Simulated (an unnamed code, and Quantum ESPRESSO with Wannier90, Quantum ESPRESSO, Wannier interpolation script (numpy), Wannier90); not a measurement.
## Do two codes agree on the Hall response of honeycomb sheet of As?

The same cell of honeycomb sheet of As goes through two programs. Which numbers are robust?

Method: PBE, plane waves, spinors with spin–orbit coupling; Wannier interpolation, in the unnamed code, and Quantum ESPRESSO with Wannier90.

### Step 1. The structure

The cell holds 2 atoms: 2 As. Cell: a = 3.200 Å, b = 3.200 Å, c = 14.500 Å, α = 90.0°, β = 90.0°, γ = 120.0°. own sheet built from covalent radii, 13 A of vacuum; start for a relaxation. Vacuum lies along c.

 

### Step 2. Coarse relaxation

The built sheet is only a guess, so atoms and in-plane cell are relaxed first, cheaply: no spin–orbit coupling and a coarse mesh. The height of the cell is held.

The input, input.yaml:

```yaml
crystal:
  lattice:
    - [3.2005, 0.0, 0.0]
    - [-1.60025, 2.771714, 0.0]
    - [0.0, 0.0, 14.5]
  atoms:
    - { symbol: As, position: [0.33333333, 0.66666667, 0.55172414] }
    - { symbol: As, position: [0.66666667, 0.33333333, 0.44827586] }
kpoints:
  mp_grid: { grid: [6, 6, 1] }
scf:
  occupations: { method: fermi_dirac, width: 0.05 }
  max_iter: 100
hamiltonian:
  xc: pbe
relax:
  adjacent_minimum: "off"
  f_tol: 0.05
  max_steps: 40
  cell: { fix: [c, alpha, beta] }
```

On the command line:

```console
> dft run input.yaml --threads 4 --pin off --max-ram 10240MiB --backend cpu --events-out ev --progress --plain --runs-dir out
```

Numbers of over 12 decimals in the logs are rounded to 6 here.

The log of the run:

```text
Engine: dft, aarch64-unknown-linux-gnu
Pseudopotentials: kind: paw
Pseudopotential: As, paw, valence charge 15, recommended cutoff 420 eV (normal), As.paw
Functional definition: PBE
  parameter kappa = 0.804
  parameter beta = 0.066725
  exchange = pbe_x(kappa = kappa, mu = beta*pi^2/3)
  correlation = pbe_c(beta = beta)
Crystal: 2 atoms, lattice volume = 128.628 Å³
[...]
P = ⅓ Tr σ = -0.0194 GPa (-0.194 kbar)
--- Relaxed structure (7 steps of the walk, 7 accepted, 2 SCFs on fresh bases) ---
  F+E_penalty+E_count = -9712.24607615 eV   max|allowed force component| = 7.747e-3 eV/Å   (the final SCF, on the basis selected at the relaxed cell)
  cell:  # Å, volume = 164.2214 Å³
    - [3.616310, 0, 0]
    - [-1.808155, 3.131816, 0]
    - [0, 0, 14.5]
  atoms:
    - { symbol: As, position: [0.333333, 0.666667, 0.547758] }
    - { symbol: As, position: [0.666667, 0.333333, 0.452242] }
[key lines of the parts left out:]
SCF converged after 5 iterations
Free energy (F): -9712.246076 eV
Fermi energy:    -0.631371 eV
```

The job ended after 3 s (4 threads of Arm Neoverse V2, shared host; peak memory 0.39 GiB; 8.7 s of CPU time).

Relaxation path:

| step | energy less that of the first step (eV) | largest force component (eV/Å) | pressure (GPa) | volume (Å³) |
| --- | --- | --- | --- | --- |
| 1 | 0.0000 | 0.9116 | 5.31 | 128.63 |
| 2 | -0.4264 | 0.3329 | 2.50 | 141.57 |
| 3 | -0.6268 | 0.8624 | 1.56 | 155.04 |
| 4 | -0.6754 | 0.3155 | 0.53 | 160.03 |
| 5 | -0.6804 | 0.2218 | 0.06 | 163.87 |
| 6 | -0.6828 | 0.0176 | 0.00 | 162.91 |
| 7* | -0.6923 | 0.0160 | 0.10 | 162.91 |
| 8 | -0.6927 | 0.0077 | -0.02 | 164.22 |
| 9* | -0.6927 | 0.0077 | -0.02 | 164.22 |

Relaxation steps marked * repeat the geometry before them on a plane-wave basis chosen anew for their cell, so energy and pressure can jump there.

Forces are held to the 12 operations that the run works with; a distortion that breaks them can't arise in this run.

| cell as run | before | after | change |
| --- | --- | --- | --- |
| a (Å) | 3.200 | 3.616 | +13.0 % |
| b (Å) | 3.200 | 3.616 | +13.0 % |

The atoms that moved most (Å, along periodic axes as changes of fractional coordinates times the final cell, across vacuum about the mean position):

| atom | dx | dy | dz | length |
| --- | --- | --- | --- | --- |
| As1 | 0.000 | 0.000 | -0.058 | 0.058 |
| As2 | 0.000 | 0.000 | 0.058 | 0.058 |

The relaxed structure:

```xyz
2
Lattice="3.6163 0.0000 0.0000 -1.8082 3.1318 0.0000 0.0000 0.0000 14.5000" Properties=species:S:1:pos:R:3
As    0.0000    2.0879    7.9425
As    1.8082    1.0439    6.5575
```

### Step 3. Relaxation

A finer mesh and a tighter force limit finish the relaxation; a new start also renews the basis for the changed cell.

The input, input.yaml:

```yaml
crystal:
  lattice:
    - [3.6163097386, 0.0, 0.0]
    - [-1.8081548693, 3.1318161016, 0.0]
    - [0.0, 0.0, 14.5]
  atoms:
    - { symbol: As, position: [0.3333333333, 0.6666666667, 0.5477579569] }
    - { symbol: As, position: [0.6666666667, 0.3333333333, 0.4522420431] }
kpoints:
  mp_grid: { grid: [8, 8, 1] }
scf:
  occupations: { method: fermi_dirac, width: 0.05 }
  max_iter: 100
hamiltonian:
  xc: pbe
relax:
  adjacent_minimum: "off"
  f_tol: 0.01
  max_steps: 60
  cell: { fix: [c, alpha, beta] }
```

The log of the run:

```text
[...]
Crystal: 2 atoms, lattice volume = 164.221 Å³
Basis set: ecut = 420 eV, 3145 PW (Γ), exchange–correlation on 50×50×200 points (8 copies of the dense FFT grid, shifted against one another)
Bands: 19, of which v1, the nominal top of the filled ones, is band 15 counted from 1 (14 counted from 0)
Symmetry: 12 space group operations
[...]
k-points: 10 of 64
[...]
-0.000000      -0.001385      -0.000000
        0.000000      -0.000000       0.000061
  P = ⅓ Tr σ = -0.0009 GPa (-0.009 kbar)
--- Relaxed structure (4 steps of the walk, 4 accepted, 1 SCFs on fresh bases) ---
[...]
cell:  # Å, volume = 163.3776 Å³
    - [3.607007, 0.0, 0]
    - [-1.803503, 3.123760, 0]
    - [0, 0, 14.5]
  atoms:
    - { symbol: As, position: [0.333333, 0.666667, 0.547928] }
    - { symbol: As, position: [0.666667, 0.333333, 0.452072] }
[key lines of the parts left out:]
SCF converged after 5 iterations
Free energy (F): -9712.264309 eV
Fermi energy:    -0.565768 eV
```

The job ended after 1.9 s (4 threads; peak memory 0.4 GiB; 6.3 s of CPU time).

Relaxation path:

| step | energy less that of the first step (eV) | largest force component (eV/Å) | pressure (GPa) | volume (Å³) |
| --- | --- | --- | --- | --- |
| 1 | 0.0000 | 0.0309 | -0.05 | 164.22 |
| 2 | -0.0001 | 0.0865 | -0.05 | 163.12 |
| 3 | -0.0003 | 0.0138 | -0.02 | 163.52 |
| 4 | -0.0004 | 0.0001 | 0.00 | 163.38 |
| 5* | -0.0003 | 0.0001 | 0.00 | 163.38 |

Relaxation steps marked * repeat the geometry before them on a plane-wave basis chosen anew for their cell, so energy and pressure can jump there.

The run keeps the 12 symmetry operations that it works with, so distortions that break them were not tested.

| cell as run | before | after | change |
| --- | --- | --- | --- |
| a (Å) | 3.616 | 3.607 | -0.3 % |
| b (Å) | 3.616 | 3.607 | -0.3 % |

The relaxed structure:

```xyz
2
Lattice="3.6070 0.0000 0.0000 -1.8035 3.1238 0.0000 0.0000 0.0000 14.5000" Properties=species:S:1:pos:R:3
As    0.0000    2.0825    7.9449
As    1.8035    1.0413    6.5551
```

### Step 4. SCF on spinors, the unnamed code

A spin Hall current needs spin–orbit coupling here, so the states are spinors from the start. The run fixes the density and the energy scale for the windows of the Wannier step. A path through the zone is solved too, as a test for the model.

The input, input.yaml:

```yaml
crystal:
  lattice:
    - [3.6070069395, 0.0, 0.0]
    - [-1.8035034698, 3.1237596413, 0.0]
    - [0.0, 0.0, 14.5]
  atoms:
    - { symbol: As, position: [0.3333333333, 0.6666666667, 0.5479275589] }
    - { symbol: As, position: [0.6666666667, 0.3333333333, 0.4520724411] }
kpoints:
  mp_grid: { grid: [7, 7, 1] }
  band_path:
    path:
      - [0.0, 0.0, 0.0]
      - [0.5, 0.0, 0.0]
      - [0.3333333333, 0.3333333333, 0.0]
      - [0.0, 0.0, 0.0]
    npoints: 15
scf:
  occupations: { method: fermi_dirac, width: 0.05 }
  n_extra_bands: 8
  max_iter: 120
hamiltonian:
  xc: pbe
magnetization:
  noncollinear: true
  spin_orbit: true
output:
  write_bands: true
  eigenvalues: true
checkpoint:
  write: ck
```

The log of the run:

```text
[...]
non-collinear run that drives no moment, with spin-orbit: no starting moment large enough to seed its density (crystal.atoms[].spin), no starting occupations that ask for one, no magnetisation constraint and no magnetic field, so the semilocal B_xc is pinned to zero
Crystal: 2 atoms, lattice volume = 163.378 Å³
Basis set: ecut = 420 eV, 3133 PW (Γ)
[...]
k-point 0: bands = [... 26 lower, -1.4650, -1.4650, -1.2605, -1.2605, 0.5619, 0.5619, 2.0056, 2.0056, ... 4 higher]
  k-point 1: bands = [... 26 lower, -1.9587, -1.9587, -1.7439, -1.7439, 1.0446, 1.0446, 2.4633, 2.4633, ... 4 higher]
  k-point 2: bands = [... 26 lower, -2.7225, -2.7225, -1.8840, -1.8840, 0.2588, 0.2588, 2.7766, 2.7766, ... 4 higher]
  k-point 7: bands = [... 26 lower, -3.8943, -3.8943, -2.8414, -2.8414, 0.8788, 0.8788, 2.6496, 2.6496, ... 4 higher]
[key lines of the parts left out:]
SCF converged after 7 iterations
Magnetization: |M| = 0.0000 μB,  M = (+0.0000, +0.0000, +0.0000) μB
Free energy (F): -9712.512315 eV
Fermi energy:    -0.545431 eV
```

Run time: 7.5 s. Hardware: 4 threads; peak memory 0.7 GiB; 29 s of CPU time.

This step gave:

```
Fermi energy                      : -0.5454 eV
gap, the smaller of mesh and path : 1.503 eV
```

The run, held to time reversal, converged; its Fermi energy lies at -0.55 eV on this program's zero.

### Step 5. Topological invariants

The run restarts from the converged density, follows the filled states over planes of the zone, and reads parities where the symmetry of the state allows it.

input.yaml, the sections that differ from step 4:

```yaml
kpoints:
  mp_grid: { grid: [7, 7, 1] }
checkpoint:
  read: ck
output:
  topological_invariants: true
# crystal, scf, hamiltonian, magnetization: as in step 4
```

The log of the run:

```text
[...]
Crystal: 2 atoms, lattice volume = 163.378 Å³
Basis set: ecut = 420 eV, 3133 PW (Γ)
Bands: 38, of which v1, the nominal top of the filled ones, is band 30 counted from 1 (29 counted from 0)
Symmetry: 12 space group operations + 12 with time reversal
[...]
k-points: 8 of 49
[...]
--- Topological invariants of the lowest 30 bands, as many as the electrons (of this functional, at the state reached) ---
  two sampled axes: the sheet's index is ν = 0
  bands 30 and 31 are separated throughout the plane, as estimated from the states at the SCF's k-points
  smallest direct gap kept (no minimum is searched for): 1.8224 eV, known to 2.7e-4 eV, at k = (0.0000, 0.0000, 0.0000) in reciprocal vectors
  plane       ν
  k3 = 0      0
[key lines of the parts left out:]
Converged-ψ floor refinement (derivative, response, wavefunction or occupation consumer): ⟨swp⟩=5.4  Hψ=1264  notcnv=0
SCF converged after 2 iterations
Magnetization: |M| = 0.0000 μB,  M = (+0.0000, +0.0000, +0.0000) μB
Free energy (F): -9712.512315 eV
Fermi energy:    -0.545529 eV
```

Run time: 8.5 s. Hardware: 4 threads; peak memory 0.75 GiB.

Planes of the zone:

| normal | place | result |
| --- | --- | --- |
| b3 | centre | ν = 0 |

Odd-parity filled bands at the time-reversal-invariant points:

| k | odd bands |
| --- | --- |
| (0.0, 0.0, 0.0) | 12 |
| (0.0, 0.5, 0.0) | 16 |
| (0.5, 0.0, 0.0) | 16 |
| (0.5, 0.5, 0.0) | 16 |

The Z₂ index is 0: no edge states are protected by time reversal.

### Step 6. Overlaps and projections

Hall sums need up to millions of k-points, far too many to solve directly. Wannier functions carry the Hamiltonian from a coarse mesh to any point. States in the frozen window are kept exactly on the mesh, and the wide outer window gives the s and p orbitals states to project on.

Trial orbitals: As 4s and As 4p (16 spinor functions). The windows are counted from -0.51 eV, midway between the highest filled and the lowest empty state of the run before: outer to 10.0 eV above it, frozen to 2.4 eV.

input.yaml: that of step 5 with these lines changed.

```diff
@@ -22,2 +22,6 @@
 output:
-  topological_invariants: true
+  wannier:
+    kmesh: [5, 5, 1]
+    projections: [{ species: As, l: s, shell: 4 }, { species: As, l: p, shell: 4 }]
+    seedname: w
+    disentanglement: { window: [-14.98, 9.49], frozen_window: [-14.98, 1.89] }
```

The log of the run:

```text
[...]
Crystal: 2 atoms, lattice volume = 163.378 Å³
Basis set: ecut = 420 eV, 3133 PW (Γ)
Bands: 38, of which v1, the nominal top of the filled ones, is band 30 counted from 1 (29 counted from 0)
Symmetry: 12 space group operations + 12 with time reversal
[...]
k-points: 8 of 49
Projection manifold: j_resolved (fully-relativistic pseudo-atomic orbitals)
[...]
k-point 0: bands = [... 26 lower, -1.4651, -1.4651, -1.2606, -1.2606, 0.5618, 0.5618, 2.0055, 2.0055, ... 4 higher]
  k-point 1: bands = [... 26 lower, -1.9588, -1.9588, -1.7440, -1.7440, 1.0445, 1.0445, 2.4632, 2.4632, ... 4 higher]
  k-point 2: bands = [... 26 lower, -2.7226, -2.7226, -1.8841, -1.8841, 0.2587, 0.2587, 2.7765, 2.7765, ... 4 higher]
  k-point 7: bands = [... 26 lower, -3.8944, -3.8944, -2.8415, -2.8415, 0.8787, 0.8787, 2.6495, 2.6495, ... 4 higher]
[key lines of the parts left out:]
SCF converged after 2 iterations
Magnetization: |M| = 0.0000 μB,  M = (+0.0000, +0.0000, +0.0000) μB
Free energy (F): -9712.512315 eV
Fermi energy:    -0.545529 eV
```

The job ended after 11 s (4 threads; peak memory 0.73 GiB; 41 s of CPU time).

The run warns that some states missed the solver's threshold; the test on the path below shows whether that reached the model.

The run wrote the overlaps, projections and energies for the next step.

### Step 7. Sums over the zone

Now the model is summed over the zone. Several meshes show the convergence; the finer ones use the symmetry of the state to skip equivalent points.

A script picks the subspace from the projections, lowers the spread by a short descent, and takes spin and orbital operators from the orthonormalised projections. Pairs of states closer than 0.02 eV are damped in the spin and orbital sums (the key broadening serves the optics alone). Meshes are rounded to multiples of the Wannier mesh, and the results are averaged over the point group, which imposes its zeros and equalities. The tops of the windows are set anew from the energies on the Wannier mesh. The cell holds 14.5 Å along the normal, vacuum included. Logs give S/cm of that cell; tables and results give the sheet's conductance, and components with a current or field along the normal have no meaning.

The input, berry.in:

```
seed = w
model = projections
fermi_energy = -0.50894
temperature = 100
threads = 4
meshes = 50 50 1  110 110 1  170 170 1
reduce_mesh = true
outer_window = -14.98 9.29
frozen_window = -14.98 2.14
subspace_iterations = 15
spread_steps = 150
start = atomic
broadening = 0.1
bands_file = bands.tsv
path = 0 0 0  0.5 0 0  0.33333333 0.33333333 0  0 0 0
check_window = 2.25
```

On the command line:

```console
> python berry.py berry.in
```

The log of the run:

```text
Wannier interpolation of Berry-phase quantities

 bands 52, functions 16, k-points 25 (5 5 1), neighbours 8
 states in the outer window: 30 to 30; frozen: 12 to 14
 subspace: Omega_I = 22.4015 A^2 after 15 iterations; least singular value of the projections 5.54e-01; spread descent 57 steps; share on the trial orbitals 0.9862
 total spread 27.8442 A^2
   n      centre (A)                     spread (A^2)
   1    0.0000    2.1243    7.3827     1.6464
   2    0.0000    2.1243    7.3827     1.6464
   3    1.8035    0.9994    7.1173     1.6464
   4    1.8035    0.9994    7.1173     1.6464
   5    0.0000    2.5779    8.3417     1.5574
   6    0.0000    2.5779    8.3417     1.5574
[...]
sums are averaged over 24 operations of the point group (12 with time reversal)

 bands on the path within 2.25 eV of the Fermi level: miss against the run's own, r.m.s. 46.8 meV, largest 170 meV (392 levels)
 model ready after 1 s

 anomalous Hall conductivity at the Fermi level (S/cm)
   mesh            T = 0: yz          zx          xy    |  T: yz          zx          xy       seconds   points summed
   50   50    1          0.0         0.0         0.0  |         0.0         0.0         0.0       0.4      2500
  110  110    1          0.0         0.0         0.0  |         0.0         0.0         0.0       0.2      1300
  170  170    1          0.0         0.0         0.0  |         0.0         0.0         0.0       0.4      2850
 mesh 50 50 1: spin Hall z:xy x:yz y:zx       3.2       1.1       1.2; orbital       0.1       7.4      19.7; Nernst   0.000   0.000   0.000
 mesh 110 110 1: spin Hall z:xy x:yz y:zx       3.1       1.1       1.2; orbital       1.6       7.5      19.7; Nernst   0.000   0.000   0.000
 mesh 170 170 1: spin Hall z:xy x:yz y:zx       3.1       1.1       1.2; orbital       1.7       7.5      19.7; Nernst   0.000   0.000   0.000
 largest part removed by the averaging on the shifted mesh 50 50 1 (noise of model and mesh): ahc 0, shc 0, ohc 14

 at the Fermi level, T = 100 K: states below 10.000, density of states 0.000 /eV a cell
[...]
plasma energies xx yy zz (eV):    0.000    0.000    0.000
[...]
spin Hall conductivity ((hbar/e) S/cm); rows current, columns field
   x         0.1        0.0        0.0
             0.0       -0.1        1.1
             0.0       -1.2        0.0
   y         0.0       -0.1       -1.1
            -0.1        0.0        0.0
             1.2        0.0        0.0
   z         0.0        3.1        0.0
            -3.1        0.0        0.0
             0.0        0.0        0.0
 orbital (atom-centred) Hall conductivity ((hbar/e) S/cm); rows current, columns field
   x       -47.6        0.0        0.0
             0.0       47.6        7.5
             0.0      -19.7        0.0
   y         0.0       47.6       -7.5
            47.6        0.0        0.0
            19.7        0.0        0.0
   z         0.0        1.7        0.0
            -1.7        0.0        0.0
             0.0        0.0        0.0
[...]
done after 2 s
```

Elapsed: 1.9 s, on 4 threads; peak memory 0.11 GiB; 4.7 s of CPU time.

The model follows the run's bands within 2.25 eV of the Fermi energy to 47 meV r.m.s. and 170 meV at worst, inside the 50 and 400 meV that were set as limits.

On the meshes from coarse to fine the spin Hall component z:xy at 100 K reads 0.012, 0.012 and 0.012 (hbar/e) e²/h. The value is small.

T = 100 K, mesh [170, 170, 1]. The spin Hall conductivity, z:xy by shift of the Fermi energy, zero at the neutral filling:

shift of the Fermi energy (eV), spin Hall conductivity, z:xy ((hbar/e) e²/h) and a bar:
```
    -1.50       0.88 ###################
    -1.40       1.38 #############################
    -1.35       1.41 ##############################
    -1.25       1.02 ######################
    -1.20       0.73 ###############
    -1.10       0.66 ##############
    -1.00       0.75 ################
    -0.95       0.70 ###############
    -0.85       0.30 ######
    -0.75       0.01 
    -0.70       0.01 
    -0.60       0.01 
    -0.55       0.01 
    -0.45       0.01 
    -0.35       0.01 
    -0.30       0.01 
    -0.20       0.01 
    -0.10       0.01 
    -0.05       0.01 
     0.00       0.01 
     0.05       0.01 
     0.10       0.01 
     0.20       0.01 
     0.30       0.01 
     0.35       0.01 
     0.45       0.01 
     0.55       0.01 
     0.60       0.01 
     0.70       0.01 
     0.75       0.01 
     0.85       0.02 
     0.95       0.02 
     1.00       0.02 
     1.10       0.02 
     1.20       0.03 
     1.25       0.03 
     1.35       0.04 #
     1.40       0.04 #
     1.50       0.06 #
```

### Step 8. The state with spin–orbit coupling, Quantum ESPRESSO

The second program starts from the same cell.

The input, scf.in:

```
&control
  calculation = 'scf', prefix = 'w', outdir = './tmp', pseudo_dir = './pseudo'
/
&system
  ibrav = 0, nat = 2, ntyp = 1
  ecutwfc = 71
  occupations = 'smearing', smearing = 'fd', degauss = 0.003675
  nbnd = 39
  noncolin = .true., lspinorb = .true.
/
&electrons
  conv_thr = 1e-09, mixing_beta = 0.4, mixing_mode = 'plain', electron_maxstep = 100
/
CELL_PARAMETERS angstrom
 3.60700694 0.00000000 0.00000000
 -1.80350347 3.12375964 0.00000000
 0.00000000 0.00000000 14.50000000
ATOMIC_SPECIES
 As 1.0 As.upf
ATOMIC_POSITIONS crystal
 As 0.33333333 0.66666667 0.54792756
 As 0.66666667 0.33333333 0.45207244
K_POINTS automatic
 7 7 1 0 0 0
```

On the command line:

```console
> OMP_NUM_THREADS=1 mpirun -n 4 pw.x -nk 4 -in scf.in > scf.out
```

The log of the run:

```text
[excerpt: banner, timings and solver notes left out]
Program PWSCF v.7.5 starts
     bravais-lattice index     =            0
     lattice parameter (alat)  =       6.8163  a.u.
     unit-cell volume          =    1102.5269 (a.u.)^3
     number of atoms/cell      =            2
     number of atomic types    =            1
     number of electrons       =        30.00
     number of Kohn-Sham states=           39
[...]
Called by electrons:
     Called by c_bands:
     Called by *egterg:
     Called by h_psi:
     General routines
     Parallel routines
=------------------------------------------------------------------------------=
   JOB DONE.
=------------------------------------------------------------------------------=
=------------------------------------------------------------------------------=
   JOB DONE.
=------------------------------------------------------------------------------=
[key lines of the parts left out:]
!    total energy              =    -424.15318993 Ry
the Fermi energy is    -0.4750 ev
convergence has been achieved in   9 iterations
```

Numbers from this step:

| Quantity | Value |
| --- | --- |
| Fermi energy | -0.475 eV |

The run, held to time reversal, converged; its Fermi energy lies at -0.47 eV on this program's zero.

(Part 1 of 2 ends here.)

[Logs and program files are shortened in this print: banners, set-up blocks, solver, clock and traceback lines can be left out without a mark of their own.]

[Logs are printed without paths, hosts, clocks, repeated set-up lines and the standing remarks that a program may print on its own settings, such as how far it seeks lower states.]

[Hosts, paths, dates, database ids (printed as entryN), source tags and the programs' standing remarks are cut or masked in the printed files.]

[Where a cell is said to come from a database of computed structures, the database is the Materials Project.]

[Lattice constants of own cells that a recipe calls measured were typed without a cited source.]
